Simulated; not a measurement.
**Screened interactions in BaReO3 (cubic perovskite) (Pm-3m)**

Aim: U, U′ and J for the Re t2g shell of BaReO3 (cubic perovskite) (Pm-3m).

Calculated with an electronic-structure code; non-magnetic LDA, then constrained RPA, plane waves, PAW.

The structure was built from a prototype and need not be the compound's stable phase.

## Step 1: The starting structure

It takes space group Pm-3m (No. 221, cubic). Conventional cell: a = 3.960 Å, b = 3.960 Å, c = 3.960 Å, α = 90.00°, β = 90.00°, γ = 90.00°. Nearest to Ba lie 12 O at 2.80 Å. Nearest to Re lie 6 O at 1.98 Å. O has 2 Re at 1.98 Å and 4 Ba at 2.80 Å nearest. Farther neighbours and most contacts between anions are not listed.

The structure was relaxed with LDA. The structure type comes from a generator and need not be one that this composition takes. The structure was generated from a model, not taken from a measurement. The runs that relaxed it are not among those shown. The program's search for lower electronic states was switched off, so nothing shows that the state found is the lowest. Spin-orbit coupling is left out unless a step names it. The default PAW set here is soft_2. Its files were made with PBE.

## Step 2: LDA bands and orbital weights

This step: DFT, LDA, plane waves, PAW.

input.yaml

```yaml
crystal:
  lattice:
    - [0.0, -3.96025645, 0.0]
    - [0.0, 0.0, 3.96025645]
    - [-3.96025645, 0.0, 0.0]
  atoms:
    - { symbol: Ba, position: [0.0, 0.0, 0.0] }
    - { symbol: Re, position: [0.5, 0.5, 0.5] }
    - { symbol: O, position: [0.5, 0.5, 0.0] }
    - { symbol: O, position: [0.5, 0.0, 0.5] }
    - { symbol: O, position: [0.0, 0.5, 0.5] }
kpoints:
  mp_grid: { grid: [6, 6, 6] }
  band_path:
    path:
      - [[0.0, 0.0, 0.0], [0.0, 0.5, 0.0], [0.5, 0.5, 0.0], [0.0, 0.0, 0.0], [0.5, 0.5, 0.5], [0.0, 0.5, 0.0]]
      - [[0.5, 0.5, 0.5], [0.5, 0.5, 0.0]]
    npoints: 10
hamiltonian:
  xc: lda
scf:
  occupations: { method: gaussian, width: 0.08 }
  n_extra_bands: 19
  max_iter: 150
  lower_state_search: "off"
output:
  eigenvalues: true
  forces: true
  stress: true
  fatbands: true
  write_density: true
  write_potential: true
  elf: true
  volumetric_format: npy
```

Run with:

```sh
$ dft run input.yaml --threads 4 --pin off --max-ram 9216MiB --backend cpu --events-out ev --progress --plain --runs-dir out
```

Numbers of over 12 decimals in the logs are rounded to 6 here.

The program printed:

```text
scf.n_extra_bands = 19 over 22 filled bands (N_el = 43.0): the run solves 41 bands
Engine: dft, aarch64-unknown-linux-gnu
Pseudopotentials: kind: paw
Pseudopotential: Ba, paw, valence charge 10, recommended cutoff 420 eV (normal), Ba.paw
Pseudopotential: Re, paw, valence charge 15, recommended cutoff 420 eV (normal), Re.paw
Pseudopotential: O, paw, valence charge 6, recommended cutoff 420 eV (normal), O.paw
Functional definition: SPW92
  exchange = slater_x
  correlation = pw_c
Crystal: 5 atoms, lattice volume = 62.111 Å³
Basis set: ecut = 420 eV, 1213 PW (Γ)
Bands: 41, of which v1, the nominal top of the filled ones, is band 22 counted from 1 (21 counted from 0)
Symmetry: 48 space group operations
Space group: Pm-3m (ITA 221), of the structure as read, at distance tolerance 4.0e-5 Å
k-points: 20 of 216
Non-local potential: Ba, projectors of the file, l = 0: 3, l = 1: 2, l = 2: 2, l = 3: 2
Non-local potential: Re, projectors of the file, l = 0: 3, l = 1: 2, l = 2: 2, l = 3: 1
Non-local potential: O, projectors of the file, l = 0: 2, l = 1: 2, l = 2: 1
PAW form: soft (Blöchl's): semilocal exchange-correlation on the pseudo side does not see the compensation charge
PAW frozen core: Ba, regenerated for the run's functional, and the local potential with it (the file was generated under x = pbe(κ = 0.804, μ = 0.219515), c = pbe(β = 0.066725))
PAW frozen core: Re, regenerated for the run's functional, and the local potential with it (the file was generated under x = pbe(κ = 0.804, μ = 0.219515), c = pbe(β = 0.066725))
PAW frozen core: O, regenerated for the run's functional, and the local potential with it (the file was generated under x = pbe(κ = 0.804, μ = 0.219515), c = pbe(β = 0.066725))
PAW one-centre angular grid: Ba, 194 points (default); XC on 64 Gauss nodes
PAW one-centre angular grid: Re, 590 points (default); XC on 64 Gauss nodes
PAW one-centre angular grid: O, 110 points (default); XC on 64 Gauss nodes
Initial density: superposition of atomic densities (neutral atoms: chi_scale 0, normalization atom), corrected by the library's trained network
Initial wavefunctions: pseudopotential atomic-orbital guess
Functional: x = slater, c = lda
SCF iter   1: F=—  HF=-18056.424967 eV  |F-HF|=—  |Δ(HF+E_count)|=         —  Δρ=1.71e-2  dr2=1.66e-1  ethr=1.77e-3  ⟨swp⟩=6.2  Hψ=3961  notcnv=0  defer=189
preconditioner: auto → Resta (q_TF=auto, 2.566 Å⁻¹)  ε∞=3.6  [insulator: Δε(μ)=0.124 eV  Ē_g=17.455 eV  σ=0.080 eV  W_gap=0.67  n_scr=18 (ndim 8)  ℏωp=27.9 eV  f_vac=0.000  D(μ)=2.77/eV (n_scr^D=26)  ε∞_Penn≈3.6]
SCF iter   2: F=—  HF=-18056.391207 eV  |F-HF|=—  |Δ(HF+E_count)|=   3.38e-2  Δρ=7.71e-3  dr2=3.81e-2  ethr=3.85e-4  ⟨swp⟩=1.9  Hψ=1053  notcnv=0  defer=259
SCF iter   3: F=—  HF=-18056.381910 eV  |F-HF|=—  |Δ(HF+E_count)|=   9.30e-3  Δρ=1.15e-3  dr2=3.39e-4  ethr=8.86e-5  ⟨swp⟩=2.0  Hψ=896  notcnv=0  defer=259
SCF iter   4: F=—  HF=-18056.381773 eV  |F-HF|=—  |Δ(HF+E_count)|=   1.37e-4  Δρ=3.23e-4  dr2=5.28e-5  ethr=7.88e-7  ⟨swp⟩=2.0  Hψ=950  notcnv=0  defer=259
SCF iter   5: F=—  HF=-18056.381756 eV  |F-HF|=—  |Δ(HF+E_count)|=   1.62e-5  Δρ=5.29e-5  dr2=1.97e-6  ethr=1.23e-7  ⟨swp⟩=2.0  Hψ=894  notcnv=0  defer=259
SCF iter   6: F=-18056.381756 eV  HF=-18056.381756 eV  |F-HF|=9.94e-9  |Δ(HF+E_count)|=   4.24e-7  Δρ=5.98e-6  dr2=2.82e-8  ethr=2.33e-10  ⟨swp⟩=15.8  Hψ=6765  notcnv=0
SCF 1 converged in 6 iterations: F = -18056.381756 eV  dr2 = 2.82e-8
  greatest PAW one-centre occupation: 0.999 electrons in one spin orbital (limit 2), on the Re atom at site 1 (counted from 0), in its partial waves of l = 0
NSCF: frozen V_eff on 62 k-points
SCF converged after 6 iterations
Free energy (F): -18056.381756 eV
Harris-Foulkes:  -18056.381756 eV  (|F-HF|=9.94e-9)
Internal energy: -18056.371668 eV  (E = F + TS)
E sigma→0 (E₀):  -18056.376712 eV
Entropy (-TS):   -0.010088 eV (-2.018 meV/atom)
Fermi energy:    15.558159 eV
--- Per-component energies (eV) ---
  E_band       = -122.429381
  E_kinetic    = 1239.642998
  E_local      = -2389.688007  (includes V_loc(G=0)·N_el)
  E_nonlocal   = 265.225929
  E_hartree    = 891.335820
  E_xc         = -787.403450
  E_vxc        = -723.062465  (∫ρ·V_xc dr)
  E_paw        = -13901.292891  (= ΣΔE_a)
  E_vpaw       = -297.231879  (= ΣTr[D̂ρ^β])
  E_aug_tail   = 0.007443  (compensation charges beyond the density's cutoff)
  E_ewald      = -3375.091867
  E_core_change = 0.892356  (= ΣΔE_core)
  E_smearing   = -0.010088  (= −TS)
  E_closure    = -0.000000  (closes the sum)
  Σ components = -18056.381756   (vs F -18056.381756, Δ=0.00e0)
--- Forces (eV/Å), atoms counted from 1 ---
  atom   1  Ba    -0.00000000     0.00000000     0.00000000
  atom   2  Re    -0.00000000    -0.00000000     0.00000000
  atom   3  O     -0.00000000    -0.00000000    -0.00000000
  atom   4  O     -0.00000000     0.00000000     0.00000000
  atom   5  O     -0.00000000     0.00000000     0.00000000
  max |Σ_I F_I| component: 4.79e-29 eV/Å
--- Stress (GPa, compression-positive) ---
        0.028724      -0.000000       0.000000
       -0.000000       0.028724       0.000000
        0.000000       0.000000       0.028724
  P = ⅓ Tr σ = 0.0287 GPa (0.287 kbar)
--- Band table (eV; the first three rows and the last of 20) ---
  k-point 0: bands = [... 18 lower, 11.6925, 11.6925, 12.9063, 12.9063, 12.9063, 17.0577, 17.0577, 17.3260, ... 15 higher]
  k-point 1: bands = [... 18 lower, 11.4338, 11.4338, 12.9476, 13.8504, 13.8504, 17.0650, 17.8201, 17.8444, ... 15 higher]
  k-point 2: bands = [... 18 lower, 11.1512, 11.1512, 13.0333, 15.2590, 15.2590, 17.0713, 18.8641, 19.0083, ... 15 higher]
  k-point 19: bands = [... 18 lower, 11.9643, 11.9643, 17.1869, 17.1869, 17.1869, 19.0099, 19.0099, 19.0099, ... 15 higher]
```

Run time: 2.3 s. Hardware: 4 threads of Arm Neoverse V2, shared host; peak memory 0.39 GiB; 8.4 s of CPU time.

The column dr2 measures how far the density is from self-consistency, as an energy; F and HF (Harris–Foulkes) agree once it is small.

This step gave:

* pressure: 0.02872 GPa

Electronic bands along the path, in eV, zero at the Fermi level:

```
    point  band 18  band 19  band 20  band 21  band 22  band 23  band 24  band 25
        Γ    -3.87    -3.87    -3.87    -2.65    -2.65    -2.65     1.50     1.50
  halfway    -4.94    -4.28    -4.28    -2.57    -0.98    -0.98     1.51     2.77
        X    -5.58    -4.51    -4.51    -2.48     0.37     0.37     1.52     3.86
  halfway    -4.98    -4.81    -4.11    -0.90     0.40     0.62     2.35     4.49
        M    -4.40    -4.40    -3.64     0.42     0.42     1.22     2.47     4.80
  halfway    -4.97    -4.67    -4.08    -1.07    -0.81    -0.39     2.24     3.55
        Γ    -3.87    -3.87    -3.87    -2.65    -2.65    -2.65     1.50     1.50
  halfway    -4.37    -4.37    -4.24    -0.22    -0.19    -0.19     4.30     4.30
        R    -3.59    -3.59    -3.59     1.63     1.63     1.63     3.45     3.45
  halfway    -4.59    -4.18    -4.15    -0.03     0.76     0.81     4.38     5.04
        X    -5.58    -4.51    -4.51    -2.48     0.37     0.37     1.52     3.86
jump to R    -3.59    -3.59    -3.59     1.63     1.63     1.63     3.45     3.45
  halfway    -4.11    -4.11    -3.62     0.94     0.94     1.43     3.75     4.95
        M    -4.40    -4.40    -3.64     0.42     0.42     1.22     2.47     4.80
```

Of the projections kept (Re 5d, O 2p), the largest for each band there; the rest of the weight can lie on other orbitals:

| point | band 18 | band 19 | band 20 | band 21 | band 22 | band 23 | band 24 | band 25 |
| --- | --- | --- | --- | --- | --- | --- | --- | --- |
| Γ | O 2p 0.95 | O 2p 0.95 | O 2p 0.95 | Re 5d 0.97 | Re 5d 0.97 | Re 5d 0.97 | Re 5d 0.70 | Re 5d 0.70 |
| X | O 2p 0.83 | O 2p 0.97 | O 2p 0.97 | Re 5d 0.99 | Re 5d 0.65 | Re 5d 0.65 | Re 5d 0.77 | Re 5d 0.49 |
| M | O 2p 0.90 | O 2p 0.90 | O 2p 0.99 | Re 5d 0.65 | Re 5d 0.65 | Re 5d 0.61 | Re 5d 0.63 | O 2p 0.10 |
| Γ | O 2p 0.95 | O 2p 0.95 | O 2p 0.95 | Re 5d 0.97 | Re 5d 0.97 | Re 5d 0.97 | Re 5d 0.70 | Re 5d 0.70 |
| R | O 2p 0.99 | O 2p 0.99 | O 2p 0.99 | Re 5d 0.61 | Re 5d 0.61 | Re 5d 0.61 | - | - |
| X | O 2p 0.83 | O 2p 0.97 | O 2p 0.97 | Re 5d 0.99 | Re 5d 0.65 | Re 5d 0.65 | Re 5d 0.77 | Re 5d 0.49 |

Electrostatic potential energy in the ac plane at fractional y = 0.500, with atoms of Re and O within 0.2 Å of it. With pseudopotentials it is smooth inside the atoms' cores, unlike the true potential.

Ten even steps from '_' (-57 eV) to '@' (17 eV), each cell a mean:
```
@@@@@@@@@@**--::==##@@@@@@@@
@@@@@@@@@@%%**++**@@@@@@@@@@
@@@@@@@@@@@@%%%%%%@@@@@@@@@@
@@@@@@@@@@##******%%@@@@@@@@
**##@@@@##==::::--++%%@@@@##
--==##%%++::______--**%%**==
..--**%%==..______::**%%++::
::==##%%++..______::**%%**--
++**%%%%##--....::==##@@%%**
@@@@@@@@%%##++==++##@@@@@@@@
@@@@@@@@@@%%%%%%%%@@@@@@@@@@
@@@@@@@@@@%%##**##@@@@@@@@@@
@@@@@@@@@@**==--==##@@@@@@@@
@@@@@@@@@@++::..--**@@@@@@@@
```
Columns run along a (4.0 Å; values clipped at the 3rd and 97th percentile), rows up along c (4.0 Å). Atoms in or near the plane, at fractional coordinates: Re at (0.50, 0.50), O at (0.50, 0.00), O at (0.00, 0.50).

ELF in the ac plane at fractional y = 0.500, with atoms of Re and O within 0.2 Å of it. It is the smooth field of the valence electrons, not physical close to the nuclei.

Ten even steps from '0' (0.01) to '9' (0.81), each cell a mean:
```
00048986897200
00026999984100
32112455542112
86312222221247
99733676752489
79833887872598
37943764762596
68943886872598
99733787862499
98422333332268
43112344331124
10014799873100
00038987996200
00149963798300
```
Columns run along a (4.0 Å), rows up along c (4.0 Å). Atoms in or near the plane, at fractional coordinates: Re at (0.50, 0.50), O at (0.50, 0.00), O at (0.00, 0.50).

## Step 3: Constrained RPA: Re t2g, bands v2 to c1, 4×4×4 mesh, medium accuracy

Constrained RPA screens the interaction with every transition except those inside the target bands, which a later many-body model would treat itself.

This step: constrained RPA on LDA, plane waves, PAW.

input.yaml, the sections that differ from step 2:

```yaml
kpoints:
  mp_grid: { grid: [6, 6, 6] }
output:
  crpa:
    kmesh: [4, 4, 4]
    target_bands: [v2, c1]
    projections: [{ species: Re, l: d, shell: 5, orbitals: [dxz, dyz, dxy] }]
  local_orbitals:
    kmesh: [8, 8, 8]
    orbitals: [{ species: Re, l: d, shell: 5, orbitals: [dxz, dyz, dxy] }]
    window: { bands: [v2, c1] }
    seedname: lo
# crystal, hamiltonian, scf: as in step 2
```

The program printed:

```text
[...]
Crystal: 5 atoms, lattice volume = 62.111 Å³
Basis set: ecut = 420 eV, 1213 PW (Γ)
Bands: 41, of which v1, the nominal top of the filled ones, is band 22 counted from 1 (21 counted from 0)
Symmetry: 48 space group operations
[...]
k-points: 20 of 216
[...]
SCF iter   1: F=—  HF=-18056.424966 eV  |F-HF|=—  |Δ(HF+E_count)|=         —  Δρ=1.71e-2  dr2=1.66e-1  ethr=1.77e-3  ⟨swp⟩=6.2  Hψ=3961  notcnv=0  defer=189
[...]
SCF iter   6: F=-18056.381756 eV  HF=-18056.381756 eV  |F-HF|=9.91e-9  |Δ(HF+E_count)|=   4.24e-7  Δρ=5.98e-6  dr2=2.82e-8  ethr=2.33e-10  ⟨swp⟩=10.3  Hψ=4564  notcnv=0
SCF 1 converged in 6 iterations: F = -18056.381756 eV  dr2 = 2.82e-8
[...]
NSCF: frozen V_eff on 38 k-points
[...]
cRPA screening: q 1/64
cRPA screening: q 2/64
cRPA screening: q 8/64 (q-point 3)
cRPA screening: q 11/64 (q-point 6)
cRPA screening: q 23/64 (q-point 7)
cRPA screening: q 35/64 (q-point 11)
cRPA screening: q 38/64 (q-point 22)
cRPA screening: q 46/64 (q-point 23)
cRPA screening: q 58/64 (q-point 27)
cRPA screening: q 64/64 (q-point 43)
SCF converged after 6 iterations
Free energy (F): -18056.381756 eV
[...]
Internal energy: -18056.371668 eV  (E = F + TS)
E sigma→0 (E₀):  -18056.376712 eV
Entropy (-TS):   -0.010088 eV (-2.018 meV/atom)
Fermi energy:    15.558159 eV
[...]
--- Band table (eV; the first three rows and the last of 20) ---
  k-point 0: bands = [... 18 lower, 11.6925, 11.6925, 12.9063, 12.9063, 12.9063, 17.0577, 17.0577, 17.3260, ... 15 higher]
  k-point 1: bands = [... 18 lower, 11.4338, 11.4338, 12.9476, 13.8504, 13.8504, 17.0650, 17.8201, 17.8444, ... 15 higher]
  k-point 2: bands = [... 18 lower, 11.1512, 11.1512, 13.0333, 15.2590, 15.2590, 17.0713, 18.8641, 19.0083, ... 15 higher]
  k-point 19: bands = [... 18 lower, 11.9643, 11.9643, 17.1869, 17.1869, 17.1869, 19.0099, 19.0099, 19.0099, ... 15 higher]
--- cRPA (band scheme, projected local orbitals): target bands 21..23 (1-based), 3 Wannier function(s), 4×4×4 mesh, 46 bands' worth read of 51 solved, ecut_chi 136.0 eV, v(q+G=0) probe_charge, pair densities all_electron ---
  bands read: the sum over 46 bands ends inside a degenerate multiplet in 7 slots, whose members it reads at an even weight; the widest, k=42: bands 46 to 48 (counted from 1) at 1/3 each
  χ-basis size per q: N_G = 208..251
  window electrons = 3.0000, filled by tetrahedron_uncorrected; constrained ε̄⁻¹(q = 0, 0) head = 0.180153; min gauge Gram eig = 0.6088
  Kanamori averages over each shell's own Wannier functions (sites counted from 0, functions from 1):
    Site 1, 5D, 3 of 5 d orbitals (Wannier functions 1, 2, 3; wannier90's mr 2, 3, 5):
      screened: U = 2.7343 eV, U' = 2.1658 eV, J = 0.2626 eV
      screened, to within: U = 4.4e-3 eV, U' = 4.4e-3 eV, J = 4.6e-4 eV
      bare: V = 10.8704 eV, V' = 9.9976 eV, J = 0.3714 eV
  Hermiticity witness max|P − P†| over intra, direct and exchange elements: 1.07e-14 eV (screened), 7.47e-20 eV (bare)
  Reality witness max|Im| over intra, direct and exchange elements: 1.60e-19 eV (screened), 1.53e-19 eV (bare)
```

Elapsed: 26 s, on 4 threads; peak memory 0.59 GiB; 94 s of CPU time.

Numbers from this step:

```yaml
u: 2.734 eV
u_prime_inter_orbital: 2.166 eV
j: 0.2626 eV
bare_v: 10.87 eV
bare_j: 0.3714 eV
stated_bound_on_u: 0.004302 eV
u_over_bare_v: 0.2515
electrons_in_the_window: 3.000
head_of_the_constrained_inverse_dielectric_matrix: 0.1802
least_eigenvalue_of_the_projection_s_overlap: 0.6088
target_functions: 3
bands_in_the_sums: 46
r_m_s_miss_of_the_model_bands: 0.002411 eV
width_of_the_target_bands: 4.281 eV
weight_of_the_projected_orbitals_in_the_window: 0.7029
```

On the Re t2g shell, screening brings the on-site interaction from 10.9 eV down to U = 2.73 eV.

Kanamori averages over each shell's functions. Crpa shells, by row:

```
site  element  shell  orbitals  U (eV)  U' (eV)  J (eV)  bare V (eV)  bare V' (eV)  bare J (eV)  bound on U (eV)
   2       Re     5D         3   2.734    2.166  0.2626        10.87         9.998       0.3714         0.004302
```

Density-density elements U_iijj, eV. U matrix, by row:

```
orbital  Re2 dxz  Re2 dyz  Re2 dxy
Re2 dxz    2.734    2.166    2.166
Re2 dyz    2.166    2.734    2.166
Re2 dxy    2.166    2.166    2.734
```

Exchange elements U_ijji, eV. J matrix, by row:

| orbital | Re2 dxz | Re2 dyz | Re2 dxy |
| --- | --- | --- | --- |
| Re2 dxz | - | 0.263 | 0.263 |
| Re2 dyz | 0.263 | - | 0.263 |
| Re2 dxy | 0.263 | 0.263 | - |

Projected local orbitals of the target window. Electronic bands along the path, in eV, zero at the Fermi level; # counts the bands kept:

```csv
point,#1,#2,#3
Γ,-2.65,-2.65,-2.65
halfway,-2.57,-0.98,-0.98
X,-2.48,0.37,0.37
halfway,-0.90,0.40,0.62
M,0.42,0.42,1.22
halfway,-1.07,-0.81,-0.39
Γ,-2.65,-2.65,-2.65
halfway,-0.22,-0.19,-0.19
R,1.63,1.63,1.63
halfway,-0.03,0.76,0.81
X,-2.48,0.37,0.37
jump to R,1.63,1.63,1.63
halfway,0.94,0.94,1.43
M,0.42,0.42,1.22
```

The same for Kohn-Sham, solved directly:

```csv
point,#1,#2,#3
Γ,-2.65,-2.65,-2.65
X,-2.48,0.37,0.37
M,0.42,0.42,1.22
Γ,-2.65,-2.65,-2.65
R,1.63,1.63,1.63
X,-2.48,0.37,0.37
R,1.63,1.63,1.63
M,0.42,0.42,1.22
```

The first set of electronic bands as a text plot (rows in eV):

```
    1.5 |                                    ****         ***
    1.4 |                                        *         * **
    1.2 |              **                   *     *         *  **
    1.0 |            **                           **         *
    0.8 |           *    *                 *        *
    0.6 |                                            *        *
    0.5 |         ******  *                        *  ***      **
    0.3 |      ***      **               **             **
    0.1 |             *  * **
   -0.1 |            *    *                         *
   -0.2 |     *           *             *
   -0.4 |           *      ***
   -0.6 |    *             **                        *
   -0.8 |                    *         *
   -1.0 |   *                 *        *
   -1.1 |                    *
   -1.3 |          *          *      **               *
   -1.5 |                     **     **
   -1.7 |         *            *
   -1.8 |  *                   *    *                  *
   -2.0 |                       *   *
   -2.2 | *                     *                       *
   -2.4 |        *               * *
   -2.6 |********                **                      *
         Γ      X      M          Γ            R        X|R     M
```

Onsite levels, by row:

| orbital | level less Fermi level (eV) |
| --- | --- |
| Re2 dxz | -0.1119 |
| Re2 dyz | -0.1119 |
| Re2 dxy | -0.1119 |

Largest distinct elements between sites. Hoppings, by row:

```
   from       to      cell  distance (Å)   t (eV)
Re2 dxz  Re2 dxz     0 0 1          3.96  -0.4578
Re2 dyz  Re2 dyz     1 1 0         5.601   -0.116
Re2 dxy  Re2 dxy     0 1 0          3.96  -0.0576
Re2 dxy  Re2 dxy     0 0 2         7.921   0.0162
Re2 dxy  Re2 dxy     2 0 1         8.855  -0.0148
Re2 dxy  Re2 dxy   0 -1 -1         5.601   0.0107
Re2 dyz  Re2 dxy    -1 1 1         6.859  -0.0103
Re2 dyz  Re2 dyz   -2 -2 0          11.2  -0.0086
Re2 dyz  Re2 dxy   0 -1 -1         5.601   -0.008
Re2 dyz  Re2 dyz  -1 -1 -1         6.859  -0.0069
Re2 dxy  Re2 dxy     0 1 2         8.855   0.0063
Re2 dxz  Re2 dxz    0 -3 0         11.88  -0.0047
```

[end of part 1 of 2]

[Paths, hosts, dates, memory and timing lines, banners, echoed tables and standing remarks are left out of the program output.]

[Logs are printed without paths, hosts, clocks, repeated set-up lines and the standing remarks that a program may print on its own settings, such as how far it seeks lower states.]

[Runs of the session that timed out or met a known fault of the program may be left out.]

[Hosts, paths, dates, database ids (printed as entryN), source tags and the programs' standing remarks are cut or masked in the printed files.]
